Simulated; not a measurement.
# How the conductance of NbN/AlN/NbN changes with thickness, part 4 of 7

Aim: the conductance of NbN/AlN/NbN junctions as the barrier thickens. Both electrodes are NbN rock salt(111); the barrier is AlN wurtzite(0001) (whole bilayers). In the first transport cell, after relaxation, the nearest pair of electrode and barrier is Nb–N at 2.12 Å, along the normal, at the lower face and Nb–N at 2.92 Å, along the normal, at the upper one. All share a net of side 3.125 Å, which strains the lower electrode by +0.0 % and the barrier by -0.2 %, against typed lattice constants near PBE's. The first steps treat the bulk electrodes alone.

PBE DFT, plane waves, PAW files (the session's first sound run).

So far, transmission at the Fermi level (a spin, zone mean): step 4 (transmission over a wide range of energy) 0.00127. Also channels of the lower lead: step 4 1.85.

**5. Conductance on a fine mesh, atomic planes in the barrier 4, gap between the electrodes 7.52 Å**

Level of this step: PBE DFT, plane waves, PAW files; ballistic transmission by layer matching between semi-infinite leads.

System of this step: NbN/AlN/NbN. The cell holds 34 atoms: 16 Nb, 16 N and 2 Al. Its edges and angles: a = 3.125 Å, b = 3.125 Å, c = 57.247 Å, α = 90.0°, β = 90.0°, γ = 120.0°. Regions: left electrode, 15 atoms (8 Nb and 7 N); barrier, 4 atoms (2 N and 2 Al); right electrode, 15 atoms (8 Nb and 7 N). Vacuum lies along c.

The conductance needs T(E) within ten thermal energies of the Fermi level, on steps under 1.5 kT, and a finer mesh (30×30), since the current can rest on few wavevectors.

File input.yaml:

```yaml
crystal:
  lattice:
    - [3.125, 0.0, 0.0]
    - [-1.5625, 2.7063293868, 0.0]
    - [0.0, 0.0, 57.2473038177]
  atoms:
    - { symbol: Nb, position: [0.33333333, 0.66666667, 0.122276501] }
    - { symbol: "N", position: [0.66666667, 0.33333333, 0.1445747386] }
    - { symbol: Nb, position: [0.0, 0.0, 0.1668729762] }
    - { symbol: "N", position: [0.33333333, 0.66666667, 0.1891712139] }
    - { symbol: Nb, position: [0.66666667, 0.33333333, 0.2114694515] }
    - { symbol: "N", position: [0.0, 0.0, 0.2337676891] }
    - { symbol: Nb, position: [0.33333333, 0.66666667, 0.2560659268] }
    - { symbol: "N", position: [0.66666667, 0.33333333, 0.2783641644] }
    - { symbol: Nb, position: [0.0, 0.0, 0.300662402] }
    - { symbol: "N", position: [0.33333333, 0.66666667, 0.3229606397] }
    - { symbol: Nb, position: [0.66666667, 0.33333333, 0.3452588773] }
    - { symbol: "N", position: [0.0, 0.0, 0.3675571149] }
    - { symbol: Nb, position: [0.33333333, 0.66666667, 0.3898553526] }
    - { symbol: "N", position: [0.66666667, 0.33333333, 0.4121535902] }
    - { symbol: Nb, position: [0.0, 0.0, 0.4346852014] }
    - { symbol: "N", position: [0.0, 0.0, 0.4717265537] }
    - { symbol: Al, position: [0.33333333, 0.66666667, 0.4810903284] }
    - { symbol: "N", position: [0.33333333, 0.66666667, 0.5149055782] }
    - { symbol: Al, position: [0.0, 0.0, 0.5254771994] }
    - { symbol: Nb, position: [0.33333333, 0.66666667, 0.5659735517] }
    - { symbol: "N", position: [0.66666667, 0.33333333, 0.5878464098] }
    - { symbol: Nb, position: [0.0, 0.0, 0.6101446474] }
    - { symbol: "N", position: [0.33333333, 0.66666667, 0.6324428851] }
    - { symbol: Nb, position: [0.66666667, 0.33333333, 0.6547411227] }
    - { symbol: "N", position: [0.0, 0.0, 0.6770393603] }
    - { symbol: Nb, position: [0.33333333, 0.66666667, 0.699337598] }
    - { symbol: "N", position: [0.66666667, 0.33333333, 0.7216358356] }
    - { symbol: Nb, position: [0.0, 0.0, 0.7439340732] }
    - { symbol: "N", position: [0.33333333, 0.66666667, 0.7662323109] }
    - { symbol: Nb, position: [0.66666667, 0.33333333, 0.7885305485] }
    - { symbol: "N", position: [0.0, 0.0, 0.8108287861] }
    - { symbol: Nb, position: [0.33333333, 0.66666667, 0.8331270238] }
    - { symbol: "N", position: [0.66666667, 0.33333333, 0.8554252614] }
    - { symbol: Nb, position: [0.0, 0.0, 0.877723499] }
kpoints:
  mp_grid: { grid: [12, 12, 1] }
scf:
  occupations: { method: fermi_dirac, width: 0.1 }
  max_iter: 150
hamiltonian:
  xc: pbe
output:
  transmission:
    kmesh: [30, 30]
    e_range: [-0.26, 0.27]
    de: 0.0375
    leads: [[6, 8], [26, 28]]
```

On the command line:

```console
dft run input.yaml --threads 4 --pin off --max-ram 12288MiB --backend cpu --events-out ev --progress --plain --runs-dir out
```

Numbers of over 12 decimals in the logs are rounded to 6 here.

The program printed:

```text
[...]
Crystal: 34 atoms, lattice volume = 484.156 Å³
Basis set: ecut = 420 eV, 9383 PW (Γ)
Bands: 181, of which v1, the nominal top of the filled ones, is band 147 counted from 1 (146 counted from 0)
Symmetry: 6 space group operations
[...]
k-points: 19 of 144 (time reversal used)
[...]
SCF iter   1: F=—  HF=-80084.751788 eV  |F-HF|=—  |Δ(HF+E_count)|=         —  Δρ=8.91e-3  dr2=6.06e1  ethr=1.77e-3  ⟨swp⟩=7.3  Hψ=15803  notcnv=0
[...]
SCF iter   8: F=-80084.579247 eV  HF=-80084.579247 eV  |F-HF|=6.94e-9  |Δ(HF+E_count)|=   1.00e-8  Δρ=1.34e-6  dr2=1.85e-8  ethr=3.40e-11  ⟨swp⟩=9.2  Hψ=10289  notcnv=0
SCF 1 converged in 8 iterations: F = -80084.579247 eV  dr2 = 1.85e-8
[...]
transmission: 413 of 4095 steps passed
transmission: 826 of 4095 steps passed
[...]
transmission: 4095 of 4095 steps passed
SCF converged after 8 iterations
Free energy (F): -80084.579247 eV
[...]
Internal energy: -80083.965529 eV  (E = F + TS)
E sigma→0 (E₀):  -80084.272388 eV
Entropy (-TS):   -0.613718 eV (-18.051 meV/atom)
Fermi energy:    13.791255 eV
[...]
--- Band table (eV; the first three rows and the last of 19) ---
  k-point 0: bands = [... 143 lower, 12.7279, 12.7458, 12.7458, 12.7703, 13.0168, 13.0325, 13.0602, 13.1652, ... 30 higher]
  k-point 1: bands = [... 143 lower, 12.7951, 12.9097, 12.9333, 12.9400, 13.0473, 13.0743, 13.1872, 13.2553, ... 30 higher]
  k-point 2: bands = [... 143 lower, 12.9291, 12.9577, 13.0605, 13.3147, 13.3412, 13.3740, 13.4096, 13.4607, ... 30 higher]
  k-point 18: bands = [... 143 lower, 13.5589, 13.5689, 13.5868, 13.8781, 13.9589, 14.0986, 14.2331, 14.2581, ... 30 higher]
--- Transmission ---
  basis      : 73 plane waves across, 45 finite elements along
  points     : 91, standing for a mesh of 30 x 30
  filling    : by the input's occupations and mesh, since the crystals that have channels conduct as metals do. If one of these is a semiconductor, that mesh has misplaced its level
[...]
filled         : 10.3 meV under the level at which it is neutral
    channels       : 1.822222e0 a spin
    conductance    : 1.6643e15 S/m² at 300 K; may be off by some 0.0 % by where its bands' edges are placed, 3.0 % from the k-mesh, 0.2 % from the distance to neutral
    slowest decay  : 0.0060 /Å at (0.2667, 0.1667)
[...]
filled         : 18.6 meV under the level at which it is neutral
    channels       : 1.808889e0 a spin
[...]
slowest decay  : 0.0062 /Å at (0.2667, 0.1667)
  junction   : crystal 0 to crystal 1, 17.09 to 40.16 Å
    transmission   : 6.783753e-2 a spin
    conductance    : 6.4177e13 S/m² at 300 K (6.8404e13 on every other point, 6.4576e13 on every other energy)
    error estimate : 0.6 % from the energy spacing and 2.2 % from band edges of the leads and from resonances (wavevectors taken as independent; lower de), 7.3 % from the k-mesh, 36.5 % from the steps of its leads' Hamiltonians or their offsets (lay more layers), 1.2 % from the distance to neutral
    resistance     : 1.4981e-2 Ω µm² beyond half of each lead's own
```

It took 3.3 min on 4 threads of Arm Neoverse V1, shared host; peak memory 2.6 GiB.

Numbers from this step:

- free energy: -80084.5792 eV
- Fermi energy: 13.79 eV
- transmission at the Fermi level (a spin, zone mean): 0.06784
- channels of the lower lead: 1.822
- channels of the upper lead: 1.809
- potential step in the lower lead: 17.2 meV
- ballistic conductance of the lower lead: 1.66e15 S/m²
- potential step in the upper lead: 15.4 meV
- ballistic conductance of the upper lead: 1.66e15 S/m²
- junction conductance: 6.42e13 S/m²
- error estimates by source, in the log's order: 0.6, 2.2, 7.3, 36.5, 1.2 %
- resistance-area product beyond the leads: 0.01498 Ω um²

One spin. Table of transmission, zone mean by energy, zero at the Fermi level:

| energy (eV) | transmission, zone mean |
| --- | --- |
| -0.260 | 0.0561 |
| -0.223 | 0.0581 |
| -0.185 | 0.0654 |
| -0.147 | 0.0656 |
| -0.110 | 0.0676 |
| -0.072 | 0.0683 |
| -0.035 | 0.0696 |
| 0.003 | 0.0678 |
| 0.040 | 0.0733 |
| 0.077 | 0.0760 |
| 0.115 | 0.0681 |
| 0.152 | 0.0612 |
| 0.190 | 0.0583 |
| 0.228 | 0.0649 |
| 0.265 | 0.0627 |

One spin. Table of open channels, zone mean by energy, zero at the Fermi level:

| energy (eV) | lower lead | upper lead |
| --- | --- | --- |
| -0.260 | 1.79 | 1.8 |
| -0.223 | 1.81 | 1.81 |
| -0.185 | 1.83 | 1.83 |
| -0.147 | 1.85 | 1.84 |
| -0.110 | 1.88 | 1.88 |
| -0.072 | 1.83 | 1.80 |
| -0.035 | 1.80 | 1.80 |
| 0.003 | 1.82 | 1.81 |
| 0.040 | 1.85 | 1.83 |
| 0.077 | 1.81 | 1.84 |
| 0.115 | 1.83 | 1.83 |
| 0.152 | 1.85 | 1.89 |
| 0.190 | 1.84 | 1.85 |
| 0.228 | 1.89 | 1.88 |
| 0.265 | 1.88 | 1.86 |

Transmission over k1 and k2. At 0.0025 eV from the Fermi level.

Ten even steps from '0' (0.000) to '9' (0.226), each cell a mean:
```
115915410235284311341223221151
678525530005634756660121211052
233323453114542234311110001111
755532254222452324657221100122
331653444322234434651333200133
300034444321123444440003321122
530012222211011222221001452012
353332221100000011122123460172
735654321100000000112345561933
174433432100011110012345242920
019322343210001010001244322480
102823254320001111000124422355
622916554321000010000112355645
229305453222110000000112224544
720016400012222110001222221003
322112330003433321112233332001
333010333205554443222344445502
523100112364641334322245223654
322100001242332224531145322332
722010201003786534650004552478
127022332207311556452101461862
002707333370710014717323480920
```
Columns: k1 (b1) from -0.5 to 0.467; rows upwards: k2 (b2) from -0.5 to 0.467.

G = 6.4e13 S/m² (1/G = 0.0156 Ω µm²). The largest error estimate is 36 %, from the leads' potential steps. In the worse lead the potential repeats within 17 meV, which the program lets pass, though it still puts 36 % of error on the junction's conductance through them. By hand, Landauer's formula with T at one energy: G = (e²/h) ΣT / A = 3.874e-5 S × 0.136 / 8.457 Å² = 6.2e13 S/m², with T summed over both spins. The printed value averages T over the Fermi window and is 1.0 times this.

**6. Conductance on a fine mesh, 38 atoms**

System of this step: NbN/AlN/NbN. The cell holds 38 atoms: 16 Nb, 18 N and 4 Al. Cell: a = 3.125 Å, b = 3.125 Å, c = 62.252 Å, α = 90.0°, β = 90.0°, γ = 120.0°. Regions: left electrode, 15 atoms (8 Nb and 7 N); barrier, 8 atoms (4 N and 4 Al); right electrode, 15 atoms (8 Nb and 7 N). Vacuum lies along c.

Barrier layers are added or taken out in the middle, and the relaxed faces stay.

File input.yaml:

```yaml
crystal:
  lattice:
    - [3.125, 0.0, 0.0]
    - [-1.5625, 2.7063293868, 0.0]
    - [0.0, 0.0, 62.2519120014]
  atoms:
    - { symbol: Nb, position: [0.33333333, 0.66666667, 0.1124463454] }
    - { symbol: "N", position: [0.66666667, 0.33333333, 0.1329519643] }
    - { symbol: Nb, position: [0.0, 0.0, 0.1534575833] }
    - { symbol: "N", position: [0.33333333, 0.66666667, 0.1739632022] }
    - { symbol: Nb, position: [0.66666667, 0.33333333, 0.1944688211] }
    - { symbol: "N", position: [0.0, 0.0, 0.21497444] }
    - { symbol: Nb, position: [0.33333333, 0.66666667, 0.2354800589] }
    - { symbol: "N", position: [0.66666667, 0.33333333, 0.2559856778] }
    - { symbol: Nb, position: [0.0, 0.0, 0.2764912968] }
    - { symbol: "N", position: [0.33333333, 0.66666667, 0.2969969157] }
    - { symbol: Nb, position: [0.66666667, 0.33333333, 0.3175025346] }
    - { symbol: "N", position: [0.0, 0.0, 0.3380081535] }
    - { symbol: Nb, position: [0.33333333, 0.66666667, 0.3585137724] }
    - { symbol: "N", position: [0.66666667, 0.33333333, 0.3790193914] }
    - { symbol: Nb, position: [0.0, 0.0, 0.3997396223] }
    - { symbol: "N", position: [0.0, 0.0, 0.433803115] }
    - { symbol: Al, position: [0.33333333, 0.66666667, 0.4424141092] }
    - { symbol: "N", position: [0.33333333, 0.66666667, 0.4735108549] }
    - { symbol: Al, position: [0.0, 0.0, 0.482669852] }
    - { symbol: "N", position: [0.0, 0.0, 0.5137123972] }
    - { symbol: Al, position: [0.33333333, 0.66666667, 0.5228955325] }
    - { symbol: "N", position: [0.33333333, 0.66666667, 0.5539036979] }
    - { symbol: Al, position: [0.0, 0.0, 0.5636254364] }
    - { symbol: Nb, position: [0.33333333, 0.66666667, 0.6008661718] }
    - { symbol: "N", position: [0.66666667, 0.33333333, 0.6209806086] }
    - { symbol: Nb, position: [0.0, 0.0, 0.6414862276] }
    - { symbol: "N", position: [0.33333333, 0.66666667, 0.6619918465] }
    - { symbol: Nb, position: [0.66666667, 0.33333333, 0.6824974654] }
    - { symbol: "N", position: [0.0, 0.0, 0.7030030843] }
    - { symbol: Nb, position: [0.33333333, 0.66666667, 0.7235087032] }
    - { symbol: "N", position: [0.66666667, 0.33333333, 0.7440143222] }
    - { symbol: Nb, position: [0.0, 0.0, 0.7645199411] }
    - { symbol: "N", position: [0.33333333, 0.66666667, 0.78502556] }
    - { symbol: Nb, position: [0.66666667, 0.33333333, 0.8055311789] }
    - { symbol: "N", position: [0.0, 0.0, 0.8260367978] }
    - { symbol: Nb, position: [0.33333333, 0.66666667, 0.8465424167] }
    - { symbol: "N", position: [0.66666667, 0.33333333, 0.8670480357] }
    - { symbol: Nb, position: [0.0, 0.0, 0.8875536546] }
kpoints:
  mp_grid: { grid: [12, 12, 1] }
scf:
  occupations: { method: fermi_dirac, width: 0.1 }
  max_iter: 150
hamiltonian:
  xc: pbe
output:
  transmission:
    kmesh: [30, 30]
    e_range: [-0.26, 0.27]
    de: 0.0375
    leads: [[6, 8], [30, 32]]
```

The program printed:

```text
[...]
Crystal: 38 atoms, lattice volume = 526.482 Å³
Basis set: ecut = 420 eV, 10205 PW (Γ)
Bands: 193, of which v1, the nominal top of the filled ones, is band 155 counted from 1 (154 counted from 0)
Symmetry: 6 space group operations
[...]
k-points: 19 of 144 (time reversal used)
[...]
SCF iter   1: F=—  HF=-81933.215624 eV  |F-HF|=—  |Δ(HF+E_count)|=         —  Δρ=8.52e-3  dr2=1.33e1  ethr=1.77e-3  ⟨swp⟩=8.3  Hψ=17427  notcnv=0
[...]
SCF iter   9: F=-81933.051657 eV  HF=-81933.051657 eV  |F-HF|=6.64e-8  |Δ(HF+E_count)|=   7.87e-9  Δρ=2.51e-6  dr2=8.50e-8  ethr=3.23e-11  ⟨swp⟩=9.2  Hψ=12039  notcnv=0
SCF 1 converged in 9 iterations: F = -81933.051657 eV  dr2 = 8.50e-8
[...]
transmission: 467 of 4641 steps passed
transmission: 934 of 4641 steps passed
[...]
transmission: 4641 of 4641 steps passed
SCF converged after 9 iterations
Free energy (F): -81933.051657 eV
[...]
Internal energy: -81932.437981 eV  (E = F + TS)
E sigma→0 (E₀):  -81932.744819 eV
Entropy (-TS):   -0.613676 eV (-16.149 meV/atom)
Fermi energy:    13.422787 eV
[...]
--- Band table (eV; the first three rows and the last of 19) ---
  k-point 0: bands = [... 151 lower, 12.3591, 12.3764, 12.3764, 12.4087, 12.6480, 12.6643, 12.6906, 12.7969, ... 34 higher]
  k-point 1: bands = [... 151 lower, 12.4258, 12.5406, 12.5638, 12.5699, 12.6781, 12.7053, 12.8183, 12.8860, ... 34 higher]
  k-point 2: bands = [... 151 lower, 12.5597, 12.5865, 12.6917, 12.9357, 12.9716, 13.0040, 13.0401, 13.0887, ... 34 higher]
  k-point 18: bands = [... 151 lower, 13.1919, 13.1995, 13.2178, 13.5098, 13.5866, 13.7271, 13.8672, 13.8881, ... 34 higher]
--- Transmission ---
  basis      : 73 plane waves across, 51 finite elements along
  points     : 91, standing for a mesh of 30 x 30
[...]
filled         : 10.1 meV under the level at which it is neutral
    channels       : 1.822222e0 a spin
[...]
slowest decay  : 0.0060 /Å at (0.2667, 0.1667)
[...]
filled         : 19.0 meV under the level at which it is neutral
    channels       : 1.808889e0 a spin
[...]
slowest decay  : 0.0062 /Å at (0.2667, 0.1667)
  junction   : crystal 0 to crystal 1, 17.09 to 45.17 Å
    transmission   : 8.875739e-4 a spin
[...]
resistance     : 1.2242e0 Ω µm² beyond half of each lead's own
```

The job ended after 3.9 min (4 threads; peak memory 2.9 GiB; 14 min of CPU time).

This step gave:

```yaml
free_energy: -81933.0517 eV
fermi_energy: 13.42 eV
transmission_at_the_fermi_level_a_spin_zone_mean: 8.88e-4
potential_step_in_the_lower_lead: 17.3 meV
potential_step_in_the_upper_lead: 15.6 meV
junction_conductance: 8.16e11 S/m²
error_estimates_by_source_in_the_log_s_order: 0.5, 6.1, 10, 3066, 0.2 %
resistance_area_product_beyond_the_leads: 1.224 Ω um²
```

One spin. Transmission, zone mean against energy, zero at the Fermi level:

| energy (eV) | transmission, zone mean |
| --- | --- |
| -0.260 | 8.1e-4 |
| -0.223 | 8.3e-4 |
| -0.185 | 8.4e-4 |
| -0.147 | 8.5e-4 |
| -0.110 | 7.7e-4 |
| -0.072 | 8.9e-4 |
| -0.035 | 8.7e-4 |
| 0.003 | 8.9e-4 |
| 0.040 | 8.4e-4 |
| 0.077 | 8.4e-4 |
| 0.115 | 0.00117 |
| 0.152 | 0.00121 |
| 0.190 | 7.3e-4 |
| 0.228 | 6.6e-4 |
| 0.265 | 5.8e-4 |

One spin. Table of open channels, zone mean by energy, zero at the Fermi level:

| energy (eV) | lower lead | upper lead |
| --- | --- | --- |
| -0.260 | 1.79 | 1.8 |
| -0.223 | 1.81 | 1.81 |
| -0.185 | 1.83 | 1.83 |
| -0.147 | 1.85 | 1.84 |
| -0.110 | 1.88 | 1.88 |
| -0.072 | 1.83 | 1.82 |
| -0.035 | 1.80 | 1.80 |
| 0.003 | 1.82 | 1.81 |
| 0.040 | 1.85 | 1.83 |
| 0.077 | 1.81 | 1.84 |
| 0.115 | 1.83 | 1.83 |
| 0.152 | 1.85 | 1.89 |
| 0.190 | 1.84 | 1.85 |
| 0.228 | 1.89 | 1.86 |
| 0.265 | 1.88 | 1.86 |

Transmission over k1 and k2. At 0.0025 eV from the Fermi level.

Ten even steps from '0' (0.00 × 1e-3) to '9' (5.52 × 1e-3), each cell a mean:
```
001501210121033000022422242300
026710000000005452023221112221
102210000000000231013310000132
810000010000000100018421000124
220000122100112210001121100112
200000123211112321000002221122
620000012221111221000000273234
410000011110000111100000141313
000000011100011100111000000100
025000122210123221012211001600
004410123210023231002332101710
000810012221012232101222100171
000200000111101121100111100001
120201000001111000001111000001
833329200000112211012221000002
232123220000012321112232100000
221101122100001221111122100001
632100112361000111000001100002
433100002350001100000000001100
023221111232027430000000001672
000323212431000152011000100710
000109222391000001009212290100
```
Columns: k1 (b1) from -0.5 to 0.467; rows upwards: k2 (b2) from -0.5 to 0.467.

G = 8.2e11 S/m² (1/G = 1.22 Ω µm²), 0.013 times the step before of this kind. The largest error estimate is 3066 %, from the leads' potential steps. In the worse lead the potential repeats within 17 meV, which the program lets pass, though it still puts 3066 % of error on the junction's conductance through them.

[end of part 4 of 7]

[Logs are printed without paths, hosts, clocks, repeated set-up lines and the standing remarks that a program may print on its own settings, such as how far it seeks lower states.]

[Hosts, paths, dates, database ids (printed as entryN), source tags and the programs' standing remarks are cut or masked in the printed files.]
